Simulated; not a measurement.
# Simulated STM of Cu(110)-(2x1)-Sn surface alloy, part 2 of 4

What would an STM show on Cu(110)-(2x1)-Sn surface alloy at several biases?

Plane-wave DFT, LDA, built-in PAW (the session's first sound run).

So far, work function, upper face (eV): step 2 (relaxing the slab) 4.67.

**3. Band densities for the images**

This step: plane-wave DFT, LDA, built-in PAW; Tersoff-Hamann images.

In the Tersoff-Hamann model the current follows the density of the states between the Fermi level and the bias, at the tip's place. That density is a faint tail, so the mesh is dense, empty bands are added and converged tightly, and narrow windows give the spectrum.

Contents of input.yaml:

```yaml
crystal:
  lattice:
    - [3.61, 0.0, 0.0]
    - [0.0, 5.1053109602, 0.0]
    - [0.0, 0.0, 22.5173109602]
  atoms:
    - { symbol: Cu, position: [0.0, 0.0, 0.3774873481] }
    - { symbol: Cu, position: [0.0, 0.5, 0.3774873481] }
    - { symbol: Cu, position: [0.5, 0.25, 0.4341694156] }
    - { symbol: Cu, position: [0.5, 0.75, 0.4341694156] }
    - { symbol: Cu, position: [0.0, 0.0, 0.4852009365] }
    - { symbol: Cu, position: [0.0, 0.5, 0.4869432111] }
    - { symbol: Cu, position: [0.5, 0.2461447551, 0.5421829715] }
    - { symbol: Cu, position: [0.5, 0.7538552449, 0.5421829715] }
    - { symbol: Cu, position: [0.0, 0.0, 0.5921890277] }
    - { symbol: Sn, position: [0.0, 0.5, 0.611303008] }
kpoints:
  mp_grid: { grid: [16, 12, 1] }
hamiltonian:
  xc: lda
scf:
  occupations: { method: fermi_dirac, width: 0.05 }
  convergence: { dr2_threshold: 1.0e-09 }
  n_extra_bands: 22
efield:
  axis: 3
  dipole_correction: true
  ramp_position: 0.97
  ramp_width: 0.06
output:
  band_densities:
    - { e_range: [-0.3, 0] }
    - { e_range: [-1.0, 0] }
    - { e_range: [-2.0, 0] }
    - { e_range: [0, 0.3] }
    - { e_range: [0, 1.0] }
    - { e_range: [0, 2.0] }
    - { e_range: [-2.0, -1.8] }
    - { e_range: [-1.8, -1.6] }
    - { e_range: [-1.6, -1.4] }
    - { e_range: [-1.4, -1.2] }
    - { e_range: [-1.2, -1.0] }
    - { e_range: [-1.0, -0.8] }
    - { e_range: [-0.8, -0.6] }
    - { e_range: [-0.6, -0.4] }
    - { e_range: [-0.4, -0.2] }
    - { e_range: [-0.2, 0.0] }
    - { e_range: [0.0, 0.2] }
    - { e_range: [0.2, 0.4] }
    - { e_range: [0.4, 0.6] }
    - { e_range: [0.6, 0.8] }
    - { e_range: [0.8, 1.0] }
    - { e_range: [1.0, 1.2] }
    - { e_range: [1.2, 1.4] }
    - { e_range: [1.4, 1.6] }
    - { e_range: [1.6, 1.8] }
    - { e_range: [1.8, 2.0] }
  band_residual_tolerance: 0.0001
  dos: { projected: true, e_range: [-5, 4] }
  write_potential: true
  write_density: true
  volumetric_format: npy
```

The run is started by

```bash
$ dft run input.yaml --threads 4 --pin off --max-ram 6144MiB --backend cpu --events-out ev --progress --plain --runs-dir out
```

Numbers of over 12 decimals in the logs are rounded to 6 here.

The program printed:

```text
[...]
Crystal: 10 atoms, lattice volume = 414.998 Å³
Basis set: ecut = 420 eV, 8079 PW (Γ)
Bands: 115, of which v1, the nominal top of the filled ones, is band 93 counted from 1 (92 counted from 0)
Symmetry: 4 space group operations
[...]
k-points: 63 of 192
[...]
SCF iter   1: F=—  HF=-64877.202481 eV  |F-HF|=—  |Δ(HF+E_count)|=         —  Δρ=1.20e-2  dr2=4.19e-1  ethr=1.77e-3  p=-0.020 e·Å  D=-8.68e-3 V/Å  ΔV_dip=0.20 eV  dr2_dipole=2.08e-2  V_vac-E_F(+/−)=4.70/4.50 eV  ⟨swp⟩=8.9  Hψ=34968  notcnv=0  defer=430
[...]
SCF iter  13: F=-64877.126858 eV  HF=-64877.126858 eV  |F-HF|=9.36e-9  |Δ(HF+E_count)|=   5.43e-9  Δρ=4.90e-7  dr2=9.04e-10  ethr=1.00e-12  p=0.008 e·Å  D=3.31e-3 V/Å  ΔV_dip=-0.07 eV  dr2_dipole=1.08e-10  V_vac-E_F(+/−)=4.68/4.75 eV  ⟨swp⟩=19.4  Hψ=42309  notcnv=0
SCF 1 converged in 13 iterations: F = -64877.126858 eV  dr2 = 9.04e-10
[...]
SCF converged after 13 iterations
Free energy (F): -64877.126858 eV
[...]
Internal energy: -64877.094251 eV  (E = F + TS)
E sigma→0 (E₀):  -64877.110555 eV
Entropy (-TS):   -0.032607 eV (-3.261 meV/atom)
Fermi energy:    1.681309 eV
Dipole field:    D = 0.003321 V/Å  (p = 0.007616 e·Å, saw-weighted, corrected)
Work function:   Φ+ = 4.6790 eV   Φ− = 4.7537 eV
[...]
--- Band table (eV; the first three rows and the last of 63) ---
  k-point 0: bands = [... 89 lower, 0.7962, 0.8451, 1.3452, 1.7292, 2.0284, 3.1642, 3.4008, 3.7392, ... 18 higher]
  k-point 1: bands = [... 89 lower, 0.4021, 1.1295, 1.3802, 1.4901, 2.4660, 3.1480, 3.4857, 3.7860, ... 18 higher]
  k-point 2: bands = [... 89 lower, 0.1705, 0.6512, 1.4248, 1.8638, 2.6403, 3.7204, 3.7268, 3.9165, ... 18 higher]
  k-point 62: bands = [... 89 lower, 0.3418, 0.7448, 1.1661, 1.3264, 1.6354, 2.0684, 3.0000, 3.2544, ... 18 higher]
--- Band densities, each state counted as filled ---
  window                                       electrons  max residual (eV)  cut levels
  e_range: [-0.3, 0]                            1.354167             4.5e-6           0
  e_range: [-1, 0]                              4.052083             4.5e-6           0
  e_range: [-2, 0]                             24.947917             4.5e-6           0
  e_range: [0, 0.3]                             1.177083             2.3e-5           0
  e_range: [0, 1]                               3.354167             4.9e-5           0
  e_range: [0, 2]                               6.385417             4.9e-5           0
  e_range: [-2, -1.8]                           7.072917             2.5e-6           0
  e_range: [-1.8, -1.6]                         7.520833             2.6e-6           0
  e_range: [-1.6, -1.4]                         4.625000             2.6e-6           0
  e_range: [-1.4, -1.2]                         0.937500             2.4e-6           0
  e_range: [-1.2, -1]                           0.739583             2.7e-6           0
  e_range: [-1, -0.8]                           1.031250             2.7e-6           0
  e_range: [-0.8, -0.6]                         0.531250             2.5e-6           0
  e_range: [-0.6, -0.4]                         0.656250             2.6e-6           0
  e_range: [-0.4, -0.2]                         0.937500             2.5e-6           0
  e_range: [-0.2, 0]                            0.895833             4.5e-6           0
  e_range: [0, 0.2]                             0.802083             2.3e-5           0
  e_range: [0.2, 0.4]                           0.770833             2.3e-5           0
  e_range: [0.4, 0.6]                           0.552083             1.7e-5           0
  e_range: [0.6, 0.8]                           0.687500             4.9e-5           0
  e_range: [0.8, 1]                             0.541667             2.6e-5           0
  e_range: [1, 1.2]                             0.458333             3.7e-5           0
  e_range: [1.2, 1.4]                           0.520833             4.6e-5           0
  e_range: [1.4, 1.6]                           0.541667             3.8e-5           0
  e_range: [1.6, 1.8]                           0.781250             4.0e-5           0
  e_range: [1.8, 2]                             0.729167             2.7e-5           0
```

Run time: 2.8 min. Hardware: 4 threads of Arm Neoverse V1, shared host; peak memory 3.2 GiB; 11 min of CPU time.

This step gave:

```
energy at zero smearing        : -64877.1106 eV
work function, upper face      : 4.679 eV
work function, lower face      : 4.754 eV
dipole along the normal        : 0.007616 e·Å
decay constant at -0.3 V       : 1.156 Å⁻¹
decay constant at -1 V         : 1.203 Å⁻¹
decay constant at -2 V         : 1.244 Å⁻¹
decay constant at +0.3 V       : 1.159 Å⁻¹
decay constant at +1 V         : 1.150 Å⁻¹
decay constant at +2 V         : 1.124 Å⁻¹
step between the vacuum levels : -0.07478 eV
```

Tip height over the top atom over a1 and a2. Constant current at the density 1.209e-04 e/Å^3, sample bias +0.3 V.

Ten even steps from '_' (2.44 Å) to '@' (3.31 Å):
```
====--------::::....____________....::::--------==
==========----::::::............::::::----========
++++++++++======----::::::::::::----======++++++++
##**********++++====------------====++++**********
%%##########****++++============++++****##########
%%%%%%%%%%######****++++++++++++****######%%%%%%%%
@@@@@@@@%%%%%%####******++++******####%%%%%%@@@@@@
@@@@@@@@@@%%%%%%####************####%%%%%%@@@@@@@@
@@@@@@@@@@@@%%%%####************####%%%%@@@@@@@@@@
@@@@@@@@@@%%%%%%####************####%%%%%%@@@@@@@@
@@@@@@@@%%%%%%####******++++******####%%%%%%@@@@@@
%%%%%%%%%%######****++++++++++++****######%%%%%%%%
%%##########****++++============++++****##########
##**********++++====------------====++++**********
++++++++++======----::::::::::::----======++++++++
==========----::::::............::::::----========
====--------::::....____________....::::--------==
----------::::....________________....::::--------
```
Columns: a1 from 0 to 0.96; rows upwards: a2 from 0 to 0.944.

Tip height over the top atom over a1 and a2. Constant current at the density 3.634e-04 e/Å^3, sample bias +1 V.

Ten even steps from '0' (2.42 Å) to '9' (3.32 Å):
```
4333332211000000112233333
4444433222111111222334444
5555544433222222334445555
6666665544433334445566666
7777776655544445556677777
8888887766655556667788888
9999888777666666777888999
9999998877766667778899999
9999998887776677788899999
9999998877766667778899999
9999888777666666777888999
8888887766655556667788888
7777776655544445556677777
6666665544433334445566666
5555544433222222334445555
4444433222111111222334444
4333332211000000112233333
3333322110000000011223333
```
Columns: a1 from 0 to 0.96; rows upwards: a2 from 0 to 0.944.

Tip height over the top atom over a1 and a2. Constant current at the density 6.795e-06 e/Å^3, sample bias +2 V.

Ten even steps from '0' (4.86 Å) to '9' (5.12 Å):
```
3333222110000000011222333
4433332211110011112233334
5544443322221122223344445
6665554443333333344455566
7777666554444444455666777
8888777665555555566777888
9998887776666666677788899
9999988877666666778889999
9999988877766667778889999
9999988877666666778889999
9998887776666666677788899
8888777665555555566777888
7777666554444444455666777
6665554443333333344455566
5544443322221122223344445
4433332211110011112233334
3333222110000000011222333
3332221110000000011122233
```
Columns: a1 from 0 to 0.96; rows upwards: a2 from 0 to 0.944.

Tip height over the top atom over a1 and a2. Constant current at the density 1.384e-06 e/Å^3, sample bias -0.3 V.

Ten even steps from '_' (4.79 Å) to '@' (5.15 Å):
```
::::::::........____________________........::::::
--------::::::::....................::::::::------
==========--------::::::::::::::::--------========
++++++++++++++========================++++++++++++
########********++++++++++++++++++++********######
%%%%%%%%%%########****************########%%%%%%%%
@@@@@@@@%%%%%%%%%%################%%%%%%%%%%@@@@@@
@@@@@@@@@@@@@@%%%%%%%%%%####%%%%%%%%%%@@@@@@@@@@@@
@@@@@@@@@@@@@@%%%%%%%%%%%%%%%%%%%%%%%%@@@@@@@@@@@@
@@@@@@@@@@@@@@%%%%%%%%%%####%%%%%%%%%%@@@@@@@@@@@@
@@@@@@@@%%%%%%%%%%################%%%%%%%%%%@@@@@@
%%%%%%%%%%########****************########%%%%%%%%
########********++++++++++++++++++++********######
++++++++++++++========================++++++++++++
==========--------::::::::::::::::--------========
--------::::::::....................::::::::------
::::::::........____________________........::::::
::::..........________________________..........::
```
Columns: a1 from 0 to 0.96; rows upwards: a2 from 0 to 0.944.

Density over a1 and a2. Constant height 5 Å over the top atom, sample bias -2 V.

Values in units of 1e-6 e/Å³, 12 rows by 16 columns, each cell a mean:
```
2.1 2.1 2.0 2.0 1.9 1.8 1.8 1.7 1.7 1.7 1.8 1.8 1.9 2.0 2.0 2.1
2.3 2.3 2.2 2.2 2.1 2.0 1.9 1.9 1.9 1.9 1.9 2.0 2.1 2.2 2.2 2.3
2.7 2.7 2.6 2.5 2.4 2.3 2.3 2.2 2.2 2.2 2.3 2.4 2.5 2.6 2.7 2.7
3.1 3.1 3.0 2.9 2.8 2.6 2.6 2.5 2.5 2.5 2.6 2.7 2.8 2.9 3.0 3.1
3.5 3.5 3.4 3.2 3.1 3.0 2.9 2.8 2.8 2.8 2.9 3.0 3.2 3.3 3.4 3.5
3.6 3.6 3.5 3.4 3.2 3.1 3.0 2.9 2.9 2.9 3.0 3.1 3.3 3.4 3.6 3.6
3.6 3.5 3.4 3.3 3.2 3.0 2.9 2.8 2.8 2.8 2.9 3.1 3.2 3.3 3.5 3.5
3.3 3.3 3.2 3.1 2.9 2.8 2.7 2.6 2.6 2.6 2.7 2.8 3.0 3.1 3.2 3.3
2.8 2.8 2.7 2.6 2.5 2.4 2.3 2.3 2.3 2.3 2.4 2.5 2.6 2.7 2.8 2.8
2.5 2.4 2.4 2.3 2.2 2.1 2.0 2.0 2.0 2.0 2.1 2.1 2.2 2.3 2.4 2.4
2.1 2.1 2.1 2.0 1.9 1.8 1.8 1.8 1.7 1.8 1.8 1.9 1.9 2.0 2.1 2.1
2.0 2.0 1.9 1.9 1.8 1.8 1.7 1.7 1.7 1.7 1.7 1.8 1.8 1.9 2.0 2.0
```
Columns: a1 from 0 to 0.96; rows upwards: a2 from 0 to 0.944.

The local density of states 4 A over the top atom by energy, zero at the Fermi level; values in e/(Å³ eV):

| energy (eV) | mean over the cell | over Sn (atom 10) | over Cu (atom 9) |
| --- | --- | --- | --- |
| -1.90 | 3.7e-6 | 7.7e-6 | 3.1e-6 |
| -1.70 | 1.3e-5 | 2.4e-5 | 8.2e-6 |
| -1.50 | 1.3e-5 | 2.3e-5 | 8.6e-6 |
| -1.30 | 7.7e-6 | 1.3e-5 | 5.8e-6 |
| -1.10 | 4.7e-6 | 7.6e-6 | 4.1e-6 |
| -0.90 | 9.0e-6 | 1.4e-5 | 1.0e-5 |
| -0.70 | 4.9e-6 | 7.1e-6 | 5.8e-6 |
| -0.50 | 6.7e-6 | 1.0e-5 | 6.6e-6 |
| -0.30 | 4.7e-5 | 8.3e-5 | 2.9e-5 |
| -0.10 | 4.2e-5 | 7.5e-5 | 2.7e-5 |
| 0.10 | 3.8e-5 | 6.8e-5 | 2.9e-5 |
| 0.30 | 5.0e-5 | 8.0e-5 | 3.4e-5 |
| 0.50 | 4.4e-5 | 7.8e-5 | 2.4e-5 |
| 0.70 | 3.1e-5 | 5.6e-5 | 2.0e-5 |
| 0.90 | 2.5e-5 | 4.9e-5 | 1.4e-5 |
| 1.10 | 1.5e-5 | 2.4e-5 | 1.2e-5 |
| 1.30 | 1.1e-5 | 1.3e-5 | 1.0e-5 |
| 1.50 | 2.4e-5 | 2.4e-5 | 3.2e-5 |
| 1.70 | 4.3e-5 | 5.2e-5 | 4.8e-5 |
| 1.90 | 4.6e-5 | 5.3e-5 | 5.1e-5 |

States from 0 to 1 eV. The planar mean of the window's density by height over the top atom:

| height over the top atom (Å) | planar mean of the window's density (e/Å³) |
| --- | --- |
| 1.50 | 0.00753 |
| 1.75 | 0.00486 |
| 2.00 | 0.00302 |
| 2.25 | 0.00182 |
| 2.50 | 0.00108 |
| 2.75 | 6.3e-4 |
| 3.00 | 3.6e-4 |
| 3.25 | 2.1e-4 |
| 3.50 | 1.2e-4 |
| 3.75 | 6.7e-5 |
| 4.00 | 3.8e-5 |
| 4.25 | 2.1e-5 |
| 4.50 | 1.2e-5 |
| 4.75 | 6.6e-6 |
| 5.00 | 3.7e-6 |
| 5.25 | 2.0e-6 |
| 5.50 | 1.1e-6 |
| 5.75 | 6.3e-7 |
| 6.00 | 3.5e-7 |
| 6.25 | 2.0e-7 |
| 6.50 | 1.1e-7 |
| 6.75 | 6.0e-8 |
| 7.00 | 3.3e-8 |

Projected DOS per atom over height of the atomic layer and energy from the Fermi level. Layers: Cu2 Cu2 Cu2 Cu2 CuSn from below.

Ten even steps from '_' (0.06 states/eV) to '@' (5.96 states/eV), each cell a mean:
```
__________
__________
__________
__________
__________
__________
__________
__________
__________
__________
__________
__________
__________
@@++--....
@@++**==--
**====++==
++++++====
==++++**::
::==--++--
..----==..
__::----..
__..::..__
```
Columns: height of the atomic layer (Å) from 8.5 to 13.5 (not evenly spaced); rows upwards: energy from the Fermi level (eV) from -4.97 to 3.92.

Band density in the cb plane at fractional x = 0.000, with atoms of Cu and Sn within 0.2 Å of it.

Ten steps, logarithmic in the rise over the least value, from '0' (0.00 Å⁻³) to '9' (0.19 Å⁻³), each cell a mean:
```
00112455873124786323588532100000000000000000
00012343431122343222344322110000000000000000
00012333321112221112333332211000000000000000
00012233222112111112333343321000000000000000
00012232332122232223333344431100000000000000
00012333652123565223323345432100000000000000
00012346984134898323334435542100000000000000
00012345773124686223324335532100000000000000
00012333432122343223332345432100000000000000
00012233222112222122333444321000000000000000
00012233222112111112233333211000000000000000
00012343321112232112333322110000000000000000
00012344652123565322476432100000000000000000
00113456984125898423699632100000000000000000
```
Columns run along c (16.0 Å, from fractional 0.25 to 0.96 of the cell), rows up along b (5.1 Å). Atoms in or near the plane, at fractional coordinates: Cu at (0.38, 0.00), Cu at (0.38, 0.50), Cu at (0.49, 0.00), Cu at (0.49, 0.50), Cu at (0.59, 0.00), Sn at (0.61, 0.50).

Band density in the cb plane at fractional x = 0.000, with atoms of Cu and Sn within 0.2 Å of it.

Ten steps, logarithmic in the rise over the least value, from '0' (0.00 × 1e-1 Å⁻³) to '9' (7.10 × 1e-1 Å⁻³), each cell a mean:
```
00012345874124786322588532100000000000000000
00011233432112343212344332100000000000000000
00001223221111222112233332110000000000000000
00001122222111122112233333210000000000000000
00001122322111232222233344321000000000000000
00001223652112565222222234321000000000000000
00001225883113797222223324421000000000000000
00001224762112686222223334421000000000000000
00001123432112343222222344321000000000000000
00001122222111222222233343211000000000000000
00001222221111122112233332210000000000000000
00001233321112232212333332110000000000000000
00011344662113565322476432100000000000000000
00012346995125897422699632100000000000000000
```
Columns run along c (16.0 Å, from fractional 0.25 to 0.96 of the cell), rows up along b (5.1 Å). Atoms in or near the plane, at fractional coordinates: Cu at (0.38, 0.00), Cu at (0.38, 0.50), Cu at (0.49, 0.00), Cu at (0.49, 0.50), Cu at (0.59, 0.00), Sn at (0.61, 0.50).

Band density in the cb plane at fractional x = 0.000, with atoms of Cu and Sn within 0.2 Å of it.

Ten steps, logarithmic in the rise over the least value, from '0' (0 Å⁻³) to '9' (12 Å⁻³), each cell a mean:
```
00000126874102675100365210000000000000000000
00000013432000232000121100000000000000000000
00000001110000000000000000000000000000000000
00000000000000000000000000000000000000000000
00000011221000111000000011000000000000000000
00000024653001454100000001000000000000000000
00000136985102686200000001100000000000000000
00000125874101575200000001100000000000000000
00000012431000232000000011000000000000000000
00000001110000000000000000000000000000000000
00000000000000000000000000000000000000000000
00000011221000111000010000000000000000000000
00000024663001453100244100000000000000000000
00000127994103786200477310000000000000000000
```
Columns run along c (16.0 Å, from fractional 0.25 to 0.96 of the cell), rows up along b (5.1 Å). Atoms in or near the plane, at fractional coordinates: Cu at (0.38, 0.00), Cu at (0.38, 0.50), Cu at (0.49, 0.00), Cu at (0.49, 0.50), Cu at (0.59, 0.00), Sn at (0.61, 0.50).

By hand: a state at energy E under a flat barrier decays with κ = 0.512 √(barrier in eV) Å⁻¹. For the window at +0.3 V the mean barrier is 4.68 − (+0.15) = 4.53 eV, so κ = 1.09 Å⁻¹ for states at the zone centre; the fit gives 1.16 Å⁻¹. It is larger, as for states with momentum along the surface, which decay faster.

Over the biases and setpoints the corrugation runs from 0.26 to 1.1 Å.

[end of part 2 of 4]

[Logs are printed without paths, hosts, clocks, repeated set-up lines and the standing remarks that a program may print on its own settings, such as how far it seeks lower states.]

[Hosts, paths, dates, database ids (printed as entryN), source tags and the programs' standing remarks are cut or masked in the printed files.]
